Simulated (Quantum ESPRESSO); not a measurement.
# Nb (Im-3m): zone-centre phonons

Which modes does Nb (Im-3m) have at the zone centre?

Main program and level: Quantum ESPRESSO 7.5; DFT LDA, scalar-relativistic, plane waves, GBRV ultrasoft pseudopotentials.

The database entry behind the starting cell differs from later determinations by our own check (about 0.8 % long, hydrogen-cycled sample), so it need not match the best structure at ambient conditions.

## Step 1: The structure

It takes space group Im-3m (No. 229, cubic). The conventional cell has a = 3.328 Å, b = 3.328 Å, c = 3.328 Å, α = 90.00°, β = 90.00°, γ = 90.00°. Nb has 8 Nb at 2.88 Å nearest.

## Step 2: A probe with smearing

Before anything dear is run, a loose run with smearing shows whether this is a metal and how far the cell is from rest.

Input file probe.in:

```
&control
   calculation = 'scf'
   prefix = 'x'
   outdir = './tmp'
   pseudo_dir = './pseudo'
   tprnfor = .true.
   tstress = .true.
   verbosity = 'high'
/
&system
   ibrav = 0
   nat = 1
   ntyp = 1
   ecutwfc = 40.0
   ecutrho = 240.0
   occupations = 'smearing'
   smearing = 'gaussian'
   degauss = 0.01
/
&electrons
   conv_thr = 1.0d-07
   mixing_beta = 0.7
   electron_maxstep = 100
/
ATOMIC_SPECIES
 Nb     92.9064  Nb.upf
CELL_PARAMETERS angstrom
    -1.663950000    1.663950000    1.663950000
     1.663950000   -1.663950000    1.663950000
     1.663950000    1.663950000   -1.663950000
ATOMIC_POSITIONS crystal
 Nb     0.000000000   0.000000000   0.000000000
K_POINTS automatic
 8 8 8 0 0 0
```

Started as:

```console
$ OMP_NUM_THREADS=1 mpirun -n 4 pw.x -nk 4 -in probe.in > probe.out
```

The log of the run:

```text
[banners, grids, parts of the stress and lines that vanish by symmetry left out]
Program PWSCF v.7.5
     Message from routine setup:
     using ibrav=0 with symmetry is DISCOURAGED, use correct ibrav instead
[...]
kinetic-energy cutoff     =      40.0000  Ry
     charge density cutoff     =     240.0000  Ry
     scf convergence threshold =      1.0E-07
[...]
Exchange-correlation= SLA  PZ   NOGX NOGC
                           (   1   1   0   0   0   0   0)
[...]
48 Sym. Ops., with inversion, found
[...]
(     0          1          0      )
                  (     0          0          1      )
[...]
(  0.0000000  1.0000000 -0.0000000 )
                  ( -0.0000000 -0.0000000  1.0000000 )
[...]
(     1          0          0      )
                  (    -1         -1         -1      )
[...]
(  1.0000000 -0.0000000  0.0000000 )
                  ( -0.0000000 -1.0000000 -0.0000000 )
[...]
(    -1          0          0      )
                  (     0          0         -1      )
[...]
( -1.0000000 -0.0000000  0.0000000 )
                  (  0.0000000  1.0000000 -0.0000000 )
[...]
number of k points=    29  Gaussian smearing, width (Ry)=  0.0100
[...]
End of self-consistent calculation
[...]
the Fermi energy is    17.1000 ev
!    total energy              =    -118.09099739 Ry
[...]
convergence has been achieved in   6 iterations
[...]
atom    1 type  1   force =     0.00000000    0.00000000    0.00000000
[...]
Total force =     0.000000     Total SCF correction =     0.000000
[...]
total   stress  (Ry/bohr**3)                   (kbar)     P=     -119.65
[...]
XML data file, charge density, pseudopotentials, collected wavefunctions

   JOB DONE.
```

Run time: 1.5 s. Hardware: 4 MPI ranks of Arm Neoverse V1, shared host; 5.8 s of CPU time.

Read from the output:

* volume per atom: 18.43 Å³
* pressure: -11.96 GPa
* gap on the k-mesh: 0 eV

No gap opens on this mesh, so smearing is kept; the start stands at -12 GPa.

## Step 3: Relaxation

The relaxation runs at a cutoff a fifth above that of the response, since stress converges more slowly with the basis than frequencies do. Forces and stress are brought to rest with tight thresholds.

Input file relax.in:

```
&control
   calculation = 'vc-relax'
   prefix = 'x'
   outdir = './tmp'
   pseudo_dir = './pseudo'
   tprnfor = .true.
   tstress = .true.
   forc_conv_thr = 2.0d-05
   etot_conv_thr = 1.0d-07
   nstep = 40
/
&system
   ibrav = 0
   nat = 1
   ntyp = 1
   ecutwfc = 48
   ecutrho = 288.0
   occupations = 'smearing'
   smearing = 'mv'
   degauss = 0.02
/
&electrons
   conv_thr = 1.0d-11
   mixing_beta = 0.7
   electron_maxstep = 100
/
&ions
/
&cell
   press_conv_thr = 0.2
/
ATOMIC_SPECIES
 Nb     92.9064  Nb.upf
CELL_PARAMETERS angstrom
    -1.663950000    1.663950000    1.663950000
     1.663950000   -1.663950000    1.663950000
     1.663950000    1.663950000   -1.663950000
ATOMIC_POSITIONS crystal
 Nb     0.000000000   0.000000000   0.000000000
K_POINTS automatic
 14 14 14 0 0 0
```

Started as:

```console
$ OMP_NUM_THREADS=1 mpirun -n 4 pw.x -nk 4 -in relax.in > relax.out
```

The log of the run:

```text
[banners, grids, parts of the stress and lines that vanish by symmetry left out]
[banner, memory and clock lines left out]
Program PWSCF v.7.5

[...]
kinetic-energy cutoff     =      48.0000  Ry
     charge density cutoff     =     288.0000  Ry
     scf convergence threshold =      1.0E-11
[...]
energy convergence thresh.=      1.0E-07
     force convergence thresh. =      2.0E-05
     press convergence thresh. =      2.0E-01
     Exchange-correlation= SLA  PZ   NOGX NOGC
                           (   1   1   0   0   0   0   0)
[...]
48 Sym. Ops., with inversion, found
[...]
number of k points=   104  Marzari-Vanderbilt smearing, width (Ry)=  0.0200
[...]
End of self-consistent calculation
[...]
the Fermi energy is    17.2350 ev
!    total energy              =    -118.08873179 Ry
[...]
convergence has been achieved in  10 iterations
[...]
atom    1 type  1   force =     0.00000000    0.00000000    0.00000000
     Total force =     0.000000     Total SCF correction =     0.000000
[...]
total   stress  (Ry/bohr**3)                   (kbar)     P=     -124.54
[...]
number of bfgs steps    =   0
[...]
CELL_PARAMETERS (angstrom)
[...]
ATOMIC_POSITIONS (crystal)
Nb               0.0000000000        0.0000000000        0.0000000000
[...]
New effective cutoffs (rho, wfc):  300.05   50.09
[...]
End of self-consistent calculation
[...]
the Fermi energy is    18.5960 ev
!    total energy              =    -118.09266036 Ry
[...]
convergence has been achieved in   7 iterations
[...]
atom    1 type  1   force =     0.00000000    0.00000000    0.00000000
     Total force =     0.000000     Total SCF correction =     0.000000
[...]
total   stress  (Ry/bohr**3)                   (kbar)     P=      -20.34
[...]
number of bfgs steps    =   1
[...]
CELL_PARAMETERS (angstrom)
[...]
ATOMIC_POSITIONS (crystal)
Nb               0.0000000000        0.0000000000        0.0000000000
[...]
New effective cutoffs (rho, wfc):  302.47   50.50
[...]
End of self-consistent calculation
[...]
the Fermi energy is    18.8611 ev
!    total energy              =    -118.09274659 Ry
[...]
convergence has been achieved in   7 iterations
[...]
atom    1 type  1   force =     0.00000000    0.00000000    0.00000000
     Total force =     0.000000     Total SCF correction =     0.000000
[...]
total   stress  (Ry/bohr**3)                   (kbar)     P=        2.07
[...]
number of bfgs steps    =   2
[...]
CELL_PARAMETERS (angstrom)
[...]
ATOMIC_POSITIONS (crystal)
Nb               0.0000000000        0.0000000000        0.0000000000
[...]
New effective cutoffs (rho, wfc):  302.25   50.46
[...]
End of self-consistent calculation
[...]
the Fermi energy is    18.8366 ev
!    total energy              =    -118.09274748 Ry
[...]
convergence has been achieved in   6 iterations
[...]
atom    1 type  1   force =     0.00000000    0.00000000    0.00000000
     Total force =     0.000000     Total SCF correction =     0.000000
[...]
total   stress  (Ry/bohr**3)                   (kbar)     P=       -0.03
[...]
number of bfgs steps    =   3
[...]
small trust_radius: resetting bfgs history
[...]
CELL_PARAMETERS (angstrom)
[...]
ATOMIC_POSITIONS (crystal)
Nb               0.0000000000        0.0000000000        0.0000000000
[...]
New effective cutoffs (rho, wfc):  302.25   50.46
[...]
End of self-consistent calculation
[...]
the Fermi energy is    18.8370 ev
!    total energy              =    -118.09274748 Ry
[...]
convergence has been achieved in   3 iterations
[...]
atom    1 type  1   force =     0.00000000    0.00000000    0.00000000
     Total force =     0.000000     Total SCF correction =     0.000000
[...]
total   stress  (Ry/bohr**3)                   (kbar)     P=       -0.00
[...]
bfgs converged in   5 scf cycles and   4 bfgs steps
[...]
End of BFGS Geometry Optimization
     Final enthalpy           =    -118.0927474801 Ry
     File ./tmp/x.bfgs deleted, as requested
[...]
CELL_PARAMETERS (angstrom)
[...]
ATOMIC_POSITIONS (crystal)
Nb               0.0000000000        0.0000000000        0.0000000000
[...]
Final scf calculation at the relaxed structure.
[...]
kinetic-energy cutoff     =      48.0000  Ry
     charge density cutoff     =     288.0000  Ry
     scf convergence threshold =      1.0E-13
[...]
press convergence thresh. =      2.0E-01
     Exchange-correlation= SLA  PZ   NOGX NOGC
                           (   1   1   0   0   0   0   0)
[...]
48 Sym. Ops., with inversion, found
[...]
number of k points=   104  Marzari-Vanderbilt smearing, width (Ry)=  0.0200
[...]
End of self-consistent calculation
[...]
the Fermi energy is    18.8370 ev
!    total energy              =    -118.09261687 Ry
[...]
convergence has been achieved in  10 iterations
[...]
atom    1 type  1   force =     0.00000000    0.00000000    0.00000000
     Total force =     0.000000     Total SCF correction =     0.000000
[...]
total   stress  (Ry/bohr**3)                   (kbar)     P=       -0.86
[...]
XML data file, charge density, pseudopotentials, collected wavefunctions
```

The job ended after 15 s (4 MPI ranks).

Relaxation path:

| step | energy less that of the first step (eV) | largest force (eV/Å) | pressure (GPa) | volume (Å³) |
| --- | --- | --- | --- | --- |
| 1 | 0.0000 | 0.0000 | -12.45 | 18.43 |
| 2 | -0.0535 | 0.0000 | -2.03 | 17.28 |
| 3 | -0.0546 | 0.0000 | 0.21 | 17.08 |
| 4 | -0.0546 | 0.0000 | 0.00 | 17.09 |
| 5 | -0.0546 | 0.0000 | 0.00 | 17.09 |
| 6 | -0.0529 | 0.0000 | -0.09 | 17.09 |

| conventional cell, symmetrised | before | after | change |
| --- | --- | --- | --- |
| a (Å) | 3.328 | 3.246 | -2.5 % |
| b (Å) | 3.328 | 3.246 | -2.5 % |
| c (Å) | 3.328 | 3.246 | -2.5 % |
| volume (Å³/atom) | 18.43 | 17.09 | -7.2 % |

The relaxed structure:

```
CELL_PARAMETERS angstrom
-1.62279 1.62279 1.62279
1.62279 -1.62279 1.62279
1.62279 1.62279 -1.62279
ATOMIC_POSITIONS crystal
Nb 0.00000 0.00000 0.00000
```

The last row of the table of steps is pw.x's closing run on a basis chosen anew for the final cell, so its energy can jump.

Numbers from this step:

```
volume per atom : 17.09 Å³
pressure        : -0.08600 GPa
```

The volume changes by -7.2 % from the cell with which this run began.

## Step 4: Ground state

Perturbation theory inherits every error of the wavefunctions, so the threshold is set near the limit of the arithmetic. Smearing stays on, as the first look found no gap above 0.3 eV.

Input file scf.in:

```
&control
   calculation = 'scf'
   prefix = 'x'
   outdir = './tmp'
   pseudo_dir = './pseudo'
   tprnfor = .true.
   tstress = .true.
/
&system
   ibrav = 0
   nat = 1
   ntyp = 1
   ecutwfc = 40.0
   ecutrho = 240.0
   occupations = 'smearing'
   smearing = 'mv'
   degauss = 0.02
/
&electrons
   conv_thr = 1.0d-12
   mixing_beta = 0.7
   electron_maxstep = 100
/
ATOMIC_SPECIES
 Nb     92.9064  Nb.upf
CELL_PARAMETERS angstrom
    -1.622790430    1.622790430    1.622790430
     1.622790430   -1.622790430    1.622790430
     1.622790430    1.622790430   -1.622790430
ATOMIC_POSITIONS crystal
 Nb     0.000000000   0.000000000   0.000000000
K_POINTS automatic
 14 14 14 0 0 0
```

Started as:

```console
$ OMP_NUM_THREADS=1 mpirun -n 4 pw.x -nk 4 -in scf.in > scf.out
```

The log of the run:

```text
[banners, grids, parts of the stress and lines that vanish by symmetry left out]
[banner, memory and clock lines left out]
Program PWSCF v.7.5

[...]
kinetic-energy cutoff     =      40.0000  Ry
     charge density cutoff     =     240.0000  Ry
     scf convergence threshold =      1.0E-12
[...]
Exchange-correlation= SLA  PZ   NOGX NOGC
                           (   1   1   0   0   0   0   0)
[...]
48 Sym. Ops., with inversion, found
[...]
number of k points=   104  Marzari-Vanderbilt smearing, width (Ry)=  0.0200
[...]
End of self-consistent calculation
[...]
the Fermi energy is    18.8373 ev
!    total energy              =    -118.09210886 Ry
[...]
convergence has been achieved in  12 iterations
[...]
atom    1 type  1   force =     0.00000000    0.00000000    0.00000000
     Total force =     0.000000     Total SCF correction =     0.000000
[...]
total   stress  (Ry/bohr**3)                   (kbar)     P=        1.15
[...]
XML data file, charge density, pseudopotentials, collected wavefunctions
```

Run time: 4.4 s. Hardware: 4 MPI ranks.

Numbers from this step:

```
pressure : 0.1150 GPa
```

The cell stands at 0.11 GPa, close enough for phonons.

## Step 5: Relaxing the cell and atoms, LDA, JTH PAW

Each level has its own equilibrium cell, and frequencies belong to that cell.

The potential files change with the level, under the same file names as before.

This step: DFT LDA, scalar-relativistic, plane waves, JTH PAW pseudopotentials (Quantum ESPRESSO 7.5).

relax.in, as its differences from that of step 3:

```diff
@@ -16,3 +16,3 @@
    ecutwfc = 48
-   ecutrho = 288.0
+   ecutrho = 240.0
    occupations = 'smearing'
@@ -34,5 +34,5 @@
 CELL_PARAMETERS angstrom
-    -1.663950000    1.663950000    1.663950000
-     1.663950000   -1.663950000    1.663950000
-     1.663950000    1.663950000   -1.663950000
+    -1.622790430    1.622790430    1.622790430
+     1.622790430   -1.622790430    1.622790430
+     1.622790430    1.622790430   -1.622790430
 ATOMIC_POSITIONS crystal
```

Started as:

```console
$ OMP_NUM_THREADS=1 mpirun -n 4 pw.x -nk 4 -in relax.in > relax.out
```

The log of the run:

```text
[banners, grids, parts of the stress and lines that vanish by symmetry left out]
[banner, memory and clock lines left out]
Program PWSCF v.7.5

[...]
kinetic-energy cutoff     =      48.0000  Ry
     charge density cutoff     =     240.0000  Ry
     scf convergence threshold =      1.0E-11
[...]
energy convergence thresh.=      1.0E-07
     force convergence thresh. =      2.0E-05
     press convergence thresh. =      2.0E-01
     Exchange-correlation= SLA PW NOGX NOGC
                           (   1   4   0   0   0   0   0)
[...]
48 Sym. Ops., with inversion, found
[...]
number of k points=   104  Marzari-Vanderbilt smearing, width (Ry)=  0.0200
[...]
End of self-consistent calculation
[...]
the Fermi energy is    18.3161 ev
!    total energy              =    -326.09343343 Ry
[...]
convergence has been achieved in   8 iterations
[...]
atom    1 type  1   force =     0.00000000    0.00000000    0.00000000
     Total force =     0.000000     Total SCF correction =     0.000000
[...]
total   stress  (Ry/bohr**3)                   (kbar)     P=       -1.33
[...]
number of bfgs steps    =   0
[...]
CELL_PARAMETERS (angstrom)
[...]
ATOMIC_POSITIONS (crystal)
Nb               0.0000000000        0.0000000000        0.0000000000
[...]
New effective cutoffs (rho, wfc):  239.39   48.02
[...]
End of self-consistent calculation
[...]
the Fermi energy is    18.3307 ev
!    total energy              =    -326.09343381 Ry
[...]
convergence has been achieved in  18 iterations
[...]
atom    1 type  1   force =     0.00000000    0.00000000    0.00000000
     Total force =     0.000000     Total SCF correction =     0.000000
[...]
total   stress  (Ry/bohr**3)                   (kbar)     P=       -0.05
[...]
number of bfgs steps    =   1
[...]
small trust_radius: resetting bfgs history
[...]
CELL_PARAMETERS (angstrom)
[...]
ATOMIC_POSITIONS (crystal)
Nb               0.0000000000        0.0000000000        0.0000000000
[...]
New effective cutoffs (rho, wfc):  239.40   48.02
[...]
End of self-consistent calculation
[...]
the Fermi energy is    18.3313 ev
!    total energy              =    -326.09343381 Ry
[...]
convergence has been achieved in  14 iterations
[...]
atom    1 type  1   force =     0.00000000    0.00000000    0.00000000
     Total force =     0.000000     Total SCF correction =     0.000000
[...]
total   stress  (Ry/bohr**3)                   (kbar)     P=       -0.00
[...]
bfgs converged in   3 scf cycles and   2 bfgs steps
[...]
End of BFGS Geometry Optimization
     Final enthalpy           =    -326.0934338072 Ry
     File ./tmp/x.bfgs deleted, as requested
[...]
CELL_PARAMETERS (angstrom)
[...]
ATOMIC_POSITIONS (crystal)
Nb               0.0000000000        0.0000000000        0.0000000000
[...]
Final scf calculation at the relaxed structure.
[...]
kinetic-energy cutoff     =      48.0000  Ry
     charge density cutoff     =     240.0000  Ry
     scf convergence threshold =      1.0E-13
[...]
press convergence thresh. =      2.0E-01
     Exchange-correlation= SLA PW NOGX NOGC
                           (   1   4   0   0   0   0   0)
[...]
48 Sym. Ops., with inversion, found
[...]
number of k points=   104  Marzari-Vanderbilt smearing, width (Ry)=  0.0200
[...]
c_bands:  1 eigenvalues not converged
     c_bands:  1 eigenvalues not converged
[...]
End of self-consistent calculation
[...]
the Fermi energy is    18.3313 ev
!    total energy              =    -326.09343271 Ry
[...]
convergence has been achieved in   9 iterations
[...]
atom    1 type  1   force =     0.00000000    0.00000000    0.00000000
     Total force =     0.000000     Total SCF correction =     0.000000
[...]
total   stress  (Ry/bohr**3)                   (kbar)     P=       -0.01
[...]
XML data file, charge density, pseudopotentials, collected wavefunctions
```

The job ended after 18 s (4 MPI ranks; 70 s of CPU time).

Little changed from the start: no atom moved by 0.005 Å and no cell edge by 0.1 %.

The last row of the table of steps is pw.x's closing run on a basis chosen anew for the final cell, so its energy can jump.

Read from the output:

```yaml
volume_per_atom: 17.08 Å³
pressure: -0.001 GPa
```

## Step 6: Self-consistent run for the response, LDA, JTH PAW

scf.in, as its differences from that of step 4:

```diff
@@ -13,3 +13,3 @@
    ecutwfc = 40.0
-   ecutrho = 240.0
+   ecutrho = 200.0
    occupations = 'smearing'
@@ -26,5 +26,5 @@
 CELL_PARAMETERS angstrom
-    -1.622790430    1.622790430    1.622790430
-     1.622790430   -1.622790430    1.622790430
-     1.622790430    1.622790430   -1.622790430
+    -1.622408690    1.622408690    1.622408690
+     1.622408690   -1.622408690    1.622408690
+     1.622408690    1.622408690   -1.622408690
 ATOMIC_POSITIONS crystal
```

Started as:

```console
$ OMP_NUM_THREADS=1 mpirun -n 4 pw.x -nk 4 -in scf.in > scf.out
```

The log of the run:

```text
[banners, grids, parts of the stress and lines that vanish by symmetry left out]
[banner, memory and clock lines left out]
Program PWSCF v.7.5

[...]
kinetic-energy cutoff     =      40.0000  Ry
     charge density cutoff     =     200.0000  Ry
     scf convergence threshold =      1.0E-12
[...]
Exchange-correlation= SLA PW NOGX NOGC
                           (   1   4   0   0   0   0   0)
[...]
48 Sym. Ops., with inversion, found
[...]
number of k points=   104  Marzari-Vanderbilt smearing, width (Ry)=  0.0200
[...]
End of self-consistent calculation
[...]
the Fermi energy is    18.3320 ev
!    total energy              =    -326.09247701 Ry
[...]
convergence has been achieved in  10 iterations
[...]
atom    1 type  1   force =     0.00000000    0.00000000    0.00000000
     Total force =     0.000000     Total SCF correction =     0.000000
[...]
total   stress  (Ry/bohr**3)                   (kbar)     P=       -1.11
[...]
XML data file, charge density, pseudopotentials, collected wavefunctions
```

Elapsed: 4.2 s, on 4 MPI ranks; 17 s of CPU time.

Numbers from this step:

```yaml
pressure: -0.1110 GPa
```

(Part 1 of 2 ends here.)

[Host names and launcher messages were left out of these logs when they were recorded.]

[Logs are printed without paths, hosts, clocks, repeated set-up lines and the standing remarks that a program may print on its own settings, such as how far it seeks lower states.]

[Hosts, paths, dates, database ids (printed as entryN), source tags and the programs' standing remarks are cut or masked in the printed files.]
